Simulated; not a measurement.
# H-terminated Si(111) with 3 oxygen atoms in back bonds of a 2×2 cell: bands and core levels, part 3 of 3

What would XPS and angle-resolved spectra of H-terminated Si(111) with 3 oxygen atoms in back bonds of a 2×2 cell look like?

DFT, PBE, plane-wave PAW, default files, scalar-relativistic.

So far, gap on the k-mesh (eV): step 2 (bands by layer) 1.09.

## 3. Core levels by total-energy differences

XPS shifts tell sites apart. Each chosen atom gets a core hole in a self-consistent pass of its own.

File input.yaml:

```yaml
crystal:
  lattice:
    - [7.6791796437, 0.0, 0.0]
    - [3.8395898218, 6.6503646517, 0.0]
    - [0.0, 0.0, 24.7837769138]
  atoms:
    - { symbol: H, position: [0.0, 0.0, 0.7425732406] }
    - { symbol: H, position: [0.4890101088, 0.0219797824, 0.6825574827] }
    - { symbol: H, position: [0.0219797824, 0.4890101088, 0.6825574827] }
    - { symbol: H, position: [0.4890101088, 0.4890101088, 0.6825574827] }
    - { symbol: Si_h, position: [0.0, 0.0, 0.6831088325] }
    - { symbol: O, position: [0.8885241368, 0.2229517264, 0.6579249871] }
    - { symbol: O, position: [0.8885241368, 0.8885241368, 0.6579249871] }
    - { symbol: O_h, position: [0.2229517264, 0.8885241368, 0.6579249871] }
    - { symbol: Si, position: [0.4944041154, 0.0111917692, 0.6221417328] }
    - { symbol: Si, position: [0.0111917692, 0.4944041154, 0.6221417328] }
    - { symbol: Si_h, position: [0.4944041154, 0.4944041154, 0.6221417328] }
    - { symbol: Si_h, position: [0.8250182955, 0.349963409, 0.599403937] }
    - { symbol: Si, position: [0.3333333333, 0.3333333333, 0.5877055722] }
    - { symbol: Si, position: [0.8250182955, 0.8250182955, 0.599403937] }
    - { symbol: Si, position: [0.349963409, 0.8250182955, 0.599403937] }
    - { symbol: Si, position: [0.838473632, 0.3230527359, 0.5024622217] }
    - { symbol: Si, position: [0.3333333333, 0.3333333333, 0.4948936811] }
    - { symbol: Si, position: [0.838473632, 0.838473632, 0.5024622217] }
    - { symbol: Si, position: [0.3230527359, 0.838473632, 0.5024622217] }
    - { symbol: Si_h, position: [0.1654037751, 0.1654037751, 0.4670663698] }
    - { symbol: Si, position: [0.6691924499, 0.1654037751, 0.4670663698] }
    - { symbol: Si, position: [0.1654037751, 0.6691924499, 0.4670663698] }
    - { symbol: Si, position: [0.6666666667, 0.6666666667, 0.4726268386] }
    - { symbol: Si, position: [0.1666666667, 0.1666666667, 0.37297596] }
    - { symbol: Si, position: [0.6666666667, 0.1666666667, 0.37297596] }
    - { symbol: Si, position: [0.1666666667, 0.6666666667, 0.37297596] }
    - { symbol: Si, position: [0.6666666667, 0.6666666667, 0.37297596] }
    - { symbol: Si, position: [0.0, 0.0, 0.34135233] }
    - { symbol: Si, position: [0.5, 0.0, 0.34135233] }
    - { symbol: Si, position: [0.0, 0.5, 0.34135233] }
    - { symbol: Si, position: [0.5, 0.5, 0.34135233] }
    - { symbol: H, position: [0.0, 0.0, 0.282442826] }
    - { symbol: H, position: [0.5, 0.0, 0.282442826] }
    - { symbol: H, position: [0.0, 0.5, 0.282442826] }
    - { symbol: H, position: [0.5, 0.5, 0.282442826] }
kpoints:
  mp_grid: { grid: [3, 3, 1] }
scf:
  occupations: { method: fermi_dirac, width: 0.02 }
  n_extra_bands: 25
hamiltonian:
  xc: pbe
  pseudopotentials: { kind: paw }
output:
  forces: true
  write_potential: true
  volumetric_format: []
  core_levels:
    shells: { Si_h: "2p", O_h: "1s" }
    counted_from: conduction_bottom
    add_spin: false
efield:
  axis: 3
  dipole_correction: true
```

Launch:

```
$ dft run input.yaml --threads 4 --pin off --max-ram 8192MiB --backend cpu --events-out ev --progress --plain --runs-dir out
```

Numbers of over 12 decimals in the logs are rounded to 6 here.

The log of the run:

```text
[...]
Crystal: 35 atoms, lattice volume = 1265.691 Å³
Basis set: ecut = 420 eV, 24701 PW (Γ), exchange–correlation on 108×108×360 points (8 copies of the dense FFT grid, shifted against one another)
Bands: 86, of which v1, the nominal top of the filled ones, is band 61 counted from 1 (60 counted from 0)
Symmetry: 1 space group operations
[...]
k-points: 5 of 9 (time reversal used)
[...]
SCF iter   1: F=—  HF=-17088.409154 eV  |F-HF|=—  |Δ(HF+E_count)|=         —  Δρ=2.54e-3  dr2=4.53e-1  ethr=1.77e-3  p=-0.060 e·Å  D=-8.62e-3 V/Å  ΔV_dip=0.21 eV  dr2_dipole=2.15e-3  V_vac-E_F(+/−)=4.16/3.95 eV  ⟨swp⟩=7.8  Hψ=2284  notcnv=0  defer=44
[...]
SCF iter   9: F=-17088.341549 eV  HF=-17088.341549 eV  |F-HF|=2.41e-8  |Δ(HF+E_count)|=   2.78e-7  Δρ=1.32e-6  dr2=2.93e-8  ethr=8.20e-11  p=-0.069 e·Å  D=-9.93e-3 V/Å  ΔV_dip=0.25 eV  dr2_dipole=5.90e-10  V_vac-E_F(+/−)=4.47/4.22 eV  ⟨swp⟩=25.0  Hψ=4535  notcnv=0
SCF 1 converged in 9 iterations: F = -17088.341549 eV  dr2 = 2.93e-8
[...]
── core hole 1/5: 2p of Si_h 4 ──
── 2p of Si_h 4: 101.949 eV over the cell without the hole, in 21 iterations ──
── core hole 2/5: 1s of O_h 7 ──
── 1s of O_h 7: 530.675 eV over the cell without the hole, in 21 iterations ──
── core hole 3/5: 2p of Si_h 10 ──
── 2p of Si_h 10: 99.512 eV over the cell without the hole, in 13 iterations ──
── core hole 4/5: 2p of Si_h 11 ──
── 2p of Si_h 11: 100.185 eV over the cell without the hole, in 20 iterations ──
── core hole 5/5: 2p of Si_h 19 ──
── 2p of Si_h 19: 99.864 eV over the cell without the hole, in 14 iterations ──
SCF converged after 9 iterations
Free energy (F): -17088.341549 eV
[...]
Internal energy: -17088.341549 eV  (E = F + TS)
E sigma→0 (E₀):  -17088.341549 eV
Fermi energy:    0.068525 eV
Dipole field:    D = -0.009920 V/Å  (p = -0.069384 e·Å, saw-weighted, corrected)
Work function:   Φ+ = 4.4685 eV   Φ− = 4.2227 eV
[...]
--- Forces (eV/Å), atoms counted from 1 ---
  atom   1  H        0.00000025     0.00000139     0.00546214
  atom   2  H       -0.00000006     0.00249829    -0.00528223
  atom   3  H        0.00216350    -0.00124917    -0.00528230
  atom   4  H       -0.00216352    -0.00124913    -0.00528211
  atom   5  Si_h     0.00000161    -0.00001025    -0.01670144
  atom   6  O        0.00000036    -0.00327841     0.00564502
  atom   7  O        0.00284232     0.00164213     0.00565044
  atom   8  O_h     -0.00284406     0.00164366     0.00565025
  atom   9  Si       0.00000002     0.00217158     0.00640765
  atom  10  Si       0.00188064    -0.00108587     0.00640766
  atom  11  Si_h    -0.00188071    -0.00108598     0.00640770
  atom  12  Si_h     0.00000016     0.00270419    -0.00200423
  atom  13  Si      -0.00000007     0.00000019    -0.00170912
  atom  14  Si      -0.00234033    -0.00135160    -0.00200296
  atom  15  Si       0.00234006    -0.00135122    -0.00200141
  atom  16  Si      -0.00000009     0.00245108     0.00153655
  atom  17  Si       0.00000010    -0.00000012     0.00487938
  atom  18  Si      -0.00212275    -0.00122541     0.00153648
  atom  19  Si       0.00212263    -0.00122544     0.00153631
  atom  20  Si_h     0.00325481     0.00187909    -0.00009274
  atom  21  Si      -0.00325483     0.00187922    -0.00009271
  atom  22  Si       0.00000008    -0.00375827    -0.00009277
  atom  23  Si      -0.00000003     0.00000003    -0.00120348
  atom  24  Si      -0.10778532    -0.06223004    -0.29671946
  atom  25  Si       0.10778529    -0.06222978    -0.29671922
  atom  26  Si       0.00000015     0.12445958    -0.29671936
  atom  27  Si      -0.00000014    -0.00000010     0.53493629
  atom  28  Si       0.00000019     0.00000012     0.72947590
  atom  29  Si      -0.00000014     0.08800044     0.90818036
  atom  30  Si       0.07621056    -0.04400019     0.90818038
  atom  31  Si      -0.07621055    -0.04400008     0.90818053
  atom  32  H        0.00000010     0.00000006    -0.78765271
  atom  33  H       -0.00000004    -0.04365674    -0.77351694
  atom  34  H       -0.03780782     0.02182831    -0.77351692
  atom  35  H        0.03780783     0.02182835    -0.77351684
  max |Σ_I F_I| component: 3.59e-5 eV/Å
--- Band table (eV; the first three rows and the last of 5) ---
  k-point 0: bands = [... 57 lower, -0.8408, -0.7752, -0.4809, -0.4809, 0.6044, 0.6903, 0.9176, 0.9176, ... 21 higher]
  k-point 1: bands = [... 57 lower, -1.2563, -1.1767, -1.0741, -0.7887, 0.8284, 1.0725, 1.3596, 1.7765, ... 21 higher]
  k-point 2: bands = [... 57 lower, -1.2563, -1.1767, -1.0741, -0.7887, 0.8284, 1.0725, 1.3596, 1.7765, ... 21 higher]
  k-point 4: bands = [... 57 lower, -1.7413, -1.4727, -1.2943, -1.1437, 1.3544, 1.4052, 1.7019, 2.3174, ... 21 higher]
--- Core levels from the conduction bottom, as differences alone (as output.core_levels.counted_from types it; a hole's nearest image at 7.7 Å) ---
  the holes have no spin, as output.core_levels.add_spin types it
  atom         alike  shell      binding/eV   shift/eV difference/eV images/eV   SCF
  Si_h 4           1     2p               –     +0.000       101.949         –    21
  O_h 7            1     1s               –     +0.000       530.675         –    21
  Si_h 10          1     2p               –     -2.437        99.512         –    13
  Si_h 11          1     2p               –     -1.764       100.185         –    20
  Si_h 19          1     2p               –     -2.084        99.864         –    14
  the dataset of Si_h with a 2p hole: scattering error 0.000 eV (0.000 eV in the local channel); free atom: scalar-relativistic, large and small components
  the two lines of Si_h's 2p: 2p1/2 +0.408 eV and 2p3/2 -0.204 eV off its levels, 1 : 2 in strength
  the dataset of O_h with a 1s hole: scattering error 0.001 eV (0.001 eV in the local channel); free atom: scalar-relativistic, large and small components
```

Elapsed: 2.2 min, on 4 threads of Intel Xeon at 2.80GHz (Skylake/Cascade Lake), shared host; peak memory 2.6 GiB.

This step gave:

* symmetry operations: 1

Levels are total-energy differences with one electron taken from the core. The electron stays in the lowest empty state, so these are excitation energies, not binding energies. The hole's nearest image is 7.7 Å away, and the holes carry no spin, so absolute levels are rough.

```csv
atom,region,shell,level (eV),shift (eV),"potential at nucleus, shift (V)",j lines (eV),doubts
Si5,layer 1,2p,101.95,+2.08,+1.05,102.36 / 101.74,-
O8,adsorbate,1s,530.68,-,+0.00,-,-
Si11,layer 1,2p,99.51,-0.35,-0.75,99.92 / 99.31,-
Si12,layer 2,2p,100.19,+0.32,+0.54,100.59 / 99.98,-
Si20,middle,2p,99.86,+0.00,+0.00,100.27 / 99.66,-
```

Levels of p, d and f shells are means over their two j lines, weighted by degeneracy; the splitting comes from the atom's own solve. Shifts count from the last listed atom of each element. With the electron kept in the cell, its attraction to the hole differs by site and enters these shifts. A higher potential at the nucleus binds core electrons more tightly, so that column is a rough initial-state shift.

The intensity has structure finer than the step of the table below, so its rows give means over 0.2 eV, whole bins alone (the curve runs from 97.8 to 104 eV). Peaks (eV: height): 99.33: 65.9, 99.96: 100, 101.76: 64.3, 102.36: 32.2.

The Si 2p lines of the listed atoms alone (other atoms of the cell aren't counted), as Gaussians 0.3 eV wide, no depth weighting. The intensity by Si 2p level; means over each step:

```csv
Si 2p level (eV),intensity (%)
98.6,1.1e-4
98.8,0.0760
99.0,5.33
99.2,43.9
99.4,57.7
99.6,63.6
99.8,82.1
100.0,90.0
100.2,47.8
100.4,31.6
100.6,31.0
100.8,10.0
101.0,0.427
101.2,0.0278
101.4,2.85
101.6,34.5
101.8,53.9
102.0,12.5
102.2,16.1
102.4,27.7
102.6,6.63
102.8,0.192
103.0,5.8e-4
```

## 4. Without the dipole correction

Leaving out the dipole correction shows the spurious field between unlike faces.

input.yaml: that of step 3 with these lines changed.

```diff
@@ -10,10 +10,10 @@
     - { symbol: H, position: [0.4890101088, 0.4890101088, 0.6825574827] }
-    - { symbol: Si_h, position: [0.0, 0.0, 0.6831088325] }
+    - { symbol: Si, position: [0.0, 0.0, 0.6831088325] }
     - { symbol: O, position: [0.8885241368, 0.2229517264, 0.6579249871] }
     - { symbol: O, position: [0.8885241368, 0.8885241368, 0.6579249871] }
-    - { symbol: O_h, position: [0.2229517264, 0.8885241368, 0.6579249871] }
+    - { symbol: O, position: [0.2229517264, 0.8885241368, 0.6579249871] }
     - { symbol: Si, position: [0.4944041154, 0.0111917692, 0.6221417328] }
     - { symbol: Si, position: [0.0111917692, 0.4944041154, 0.6221417328] }
-    - { symbol: Si_h, position: [0.4944041154, 0.4944041154, 0.6221417328] }
-    - { symbol: Si_h, position: [0.8250182955, 0.349963409, 0.599403937] }
+    - { symbol: Si, position: [0.4944041154, 0.4944041154, 0.6221417328] }
+    - { symbol: Si, position: [0.8250182955, 0.349963409, 0.599403937] }
     - { symbol: Si, position: [0.3333333333, 0.3333333333, 0.5877055722] }
@@ -25,3 +25,3 @@
     - { symbol: Si, position: [0.3230527359, 0.838473632, 0.5024622217] }
-    - { symbol: Si_h, position: [0.1654037751, 0.1654037751, 0.4670663698] }
+    - { symbol: Si, position: [0.1654037751, 0.1654037751, 0.4670663698] }
     - { symbol: Si, position: [0.6691924499, 0.1654037751, 0.4670663698] }
@@ -45,3 +45,3 @@
   occupations: { method: fermi_dirac, width: 0.02 }
-  n_extra_bands: 25
+  n_extra_bands: 38
 hamiltonian:
@@ -53,8 +53,13 @@
   volumetric_format: []
-  core_levels:
-    shells: { Si_h: "2p", O_h: "1s" }
-    counted_from: conduction_bottom
-    add_spin: false
-efield:
-  axis: 3
-  dipole_correction: true
+  dos:
+    projected:
+      site_lists:
+        adsorbate: [0, 5, 6, 7, 1, 2, 3]
+        layer_1: [4, 8, 9, 10]
+        layer_2: [11, 12, 13, 14]
+        layer_3: [15, 16, 17, 18]
+        middle: [19, 20, 21, 22]
+        other_layers: [23, 24, 25, 26, 27, 28, 29, 30, 31, 32, 33, 34]
+    de: 0.05
+    e_range: [-30, 12]
+    method: { smearing: { sigma: 0.12, scheme: gaussian } }
```

The log of the run:

```text
[...]
Crystal: 35 atoms, lattice volume = 1265.691 Å³
Basis set: ecut = 420 eV, 24701 PW (Γ), exchange–correlation on 108×108×360 points (8 copies of the dense FFT grid, shifted against one another)
Bands: 99, of which v1, the nominal top of the filled ones, is band 61 counted from 1 (60 counted from 0)
Symmetry: 6 space group operations
[...]
k-points: 3 of 9 (time reversal used)
[...]
SCF iter   1: F=—  HF=-17088.412613 eV  |F-HF|=—  |Δ(HF+E_count)|=         —  Δρ=2.54e-3  dr2=4.63e-1  ethr=1.77e-3  ⟨swp⟩=8.3  Hψ=1639  notcnv=0  defer=40
[...]
SCF iter   9: F=-17088.342117 eV  HF=-17088.342117 eV  |F-HF|=3.42e-8  |Δ(HF+E_count)|=   5.06e-7  Δρ=1.41e-6  dr2=3.26e-8  ethr=8.20e-11  ⟨swp⟩=26.7  Hψ=3297  notcnv=0
SCF 1 converged in 9 iterations: F = -17088.342117 eV  dr2 = 3.26e-8
[...]
SCF converged after 9 iterations
Free energy (F): -17088.342117 eV
[...]
Internal energy: -17088.342117 eV  (E = F + TS)
E sigma→0 (E₀):  -17088.342117 eV
Fermi energy:    0.074761 eV
[...]
--- Forces (eV/Å), atoms counted from 1 ---
  atom   1  H      0.00000000    -0.00000000     0.00795985
  atom   2  H     -0.00000000     0.00251034    -0.00366301
  atom   3  H      0.00217402    -0.00125517    -0.00366301
  atom   4  H     -0.00217402    -0.00125517    -0.00366301
  atom   5  Si    -0.00000000    -0.00000000    -0.03418617
  atom   6  O      0.00000000    -0.00797184     0.01519508
  atom   7  O      0.00690381     0.00398592     0.01519508
  atom   8  O     -0.00690381     0.00398592     0.01519508
  atom   9  Si    -0.00000000     0.00183134     0.00474064
  atom  10  Si     0.00158599    -0.00091567     0.00474064
  atom  11  Si    -0.00158599    -0.00091567     0.00474064
  atom  12  Si    -0.00000000     0.00443265    -0.00712375
  atom  13  Si     0.00000000     0.00000000    -0.00182410
  atom  14  Si    -0.00383879    -0.00221632    -0.00712375
  atom  15  Si     0.00383879    -0.00221632    -0.00712375
  atom  16  Si    -0.00000000     0.00226711     0.00208426
  atom  17  Si    -0.00000000    -0.00000000     0.00506573
  atom  18  Si    -0.00196338    -0.00113356     0.00208426
  atom  19  Si     0.00196338    -0.00113356     0.00208426
  atom  20  Si     0.00331440     0.00191357    -0.00018462
  atom  21  Si    -0.00331440     0.00191357    -0.00018462
  atom  22  Si     0.00000000    -0.00382714    -0.00018462
  atom  23  Si     0.00000000     0.00000000    -0.00048452
  atom  24  Si    -0.10790889    -0.06230123    -0.29685425
  atom  25  Si     0.10790889    -0.06230123    -0.29685425
  atom  26  Si    -0.00000000     0.12460246    -0.29685425
  atom  27  Si     0.00000000    -0.00000000     0.53386150
  atom  28  Si     0.00000000     0.00000000     0.72769828
  atom  29  Si    -0.00000000     0.08820625     0.90669211
  atom  30  Si     0.07638886    -0.04410313     0.90669211
  atom  31  Si    -0.07638886    -0.04410313     0.90669211
  atom  32  H     -0.00000000     0.00000000    -0.78571026
  atom  33  H      0.00000000    -0.04374465    -0.77169648
  atom  34  H     -0.03788398     0.02187233    -0.77169648
  atom  35  H      0.03788398     0.02187233    -0.77169648
  max |Σ_I F_I| component: 4.97e-5 eV/Å
--- Band table (eV) ---
  k-point 0: bands = [... 57 lower, -0.8368, -0.7737, -0.4734, -0.4734, 0.6094, 0.6958, 0.9251, 0.9251, ... 34 higher]
  k-point 1: bands = [... 57 lower, -1.2525, -1.1727, -1.0695, -0.7835, 0.8331, 1.0785, 1.3647, 1.7844, ... 34 higher]
  k-point 2: bands = [... 57 lower, -1.7357, -1.4705, -1.2902, -1.1394, 1.3580, 1.4100, 1.7062, 2.3236, ... 34 higher]
```

Run time: 13 s. Hardware: 4 threads; peak memory 2 GiB.

Residual by cycle:

cycle, log10 residual and a bar from the least value:
```
        1       -0.3 ##############################
        2       -1.3 ##########################
        3       -2.3 ######################
        4       -2.5 #####################
        5       -3.6 ################
        6       -4.6 ############
        7       -5.3 #########
        8       -6.5 ####
        9       -7.5
```

The run finished; it serves as a test, and its numbers are not taken as the result.

## 5. Summary of results

* ionisation potential: 5.02 eV (upper face; lower face 4.77 eV)
* electron affinity (Kohn–Sham): 3.93 eV (slab's lowest empty level against the upper vacuum)
* Si core shifts among the listed atoms, from the last listed one: -0.35 to +2.08 eV

What this shows: The valence top of H-terminated Si(111) with 3 oxygen atoms in back bonds of a 2×2 cell lies 5.02 eV (upper face; lower face 4.77 eV) below the vacuum and the lowest empty level 3.93 eV below the vacuum of the upper face. Only the strongest levels a point were stored, too few to count surface states. The upper face's value lies 0.25 eV above that of the hydrogen-covered lower face; the difference is the dipole step of the groups. Core shifts: Si -0.35 to +2.08 eV. Among the sites run, the most bound Si 2p level is that of Si5 (layer 1), bonded to 3 O and 1 H; the least bound, 2.44 eV shallower, that of Si11 (layer 1), bonded to 3 Si and 1 H. That is the order that electronegative neighbours give as a rule, though screening of the hole enters too. These are excitation energies with the electron kept in the cell, so its attraction to the hole, which differs by site, enters the order. At 21.2 eV the valence spectrum has its highest listed peaks within 10.8 eV at 1.2 eV (O 2p), 3.9 eV (O 2p), 5.3 eV (O 2p) and 7.3 eV (O 2p). At 1486.7 eV the valence spectrum has its highest listed peaks within 13 eV at 2.4 eV (Si 3p), 3.7 eV (mixed, Si 3s leading), 6.4 eV (Si 3s), 7.4 eV (Si 3s) and 9.3 eV (Si 3s), and the deeper O 2s line at 19.8 eV is higher still. The shell named is the one with most of the intensity, cross sections included, not always the one with most states there. In the main run, from 1486.7 eV towards hard X-rays the Si 3s share grows by 20 points, as its cross section falls more slowly with photon energy than those of the shells it gains on. The spectra rest on a 3×3×1 mesh, so closely spaced maxima can be ripples of the mesh. The slab's own atoms span 8.5 Å, so bulk bands appear as a few quantum-well levels, and states of the two faces can mix. The affinity uses the Kohn–Sham gap, which is too small, so the true affinity is lower and the true ionisation potential usually higher.

[Logs are printed without paths, hosts, clocks, repeated set-up lines and the standing remarks that a program may print on its own settings, such as how far it seeks lower states.]

[Hosts, paths, dates, database ids (printed as entryN), source tags and the programs' standing remarks are cut or masked in the printed files.]

[Maps of the electrostatic potential energy from the program leave out the sawtooth potential of an applied field or a dipole correction, so their vacuum need not be flat; work functions include it.]
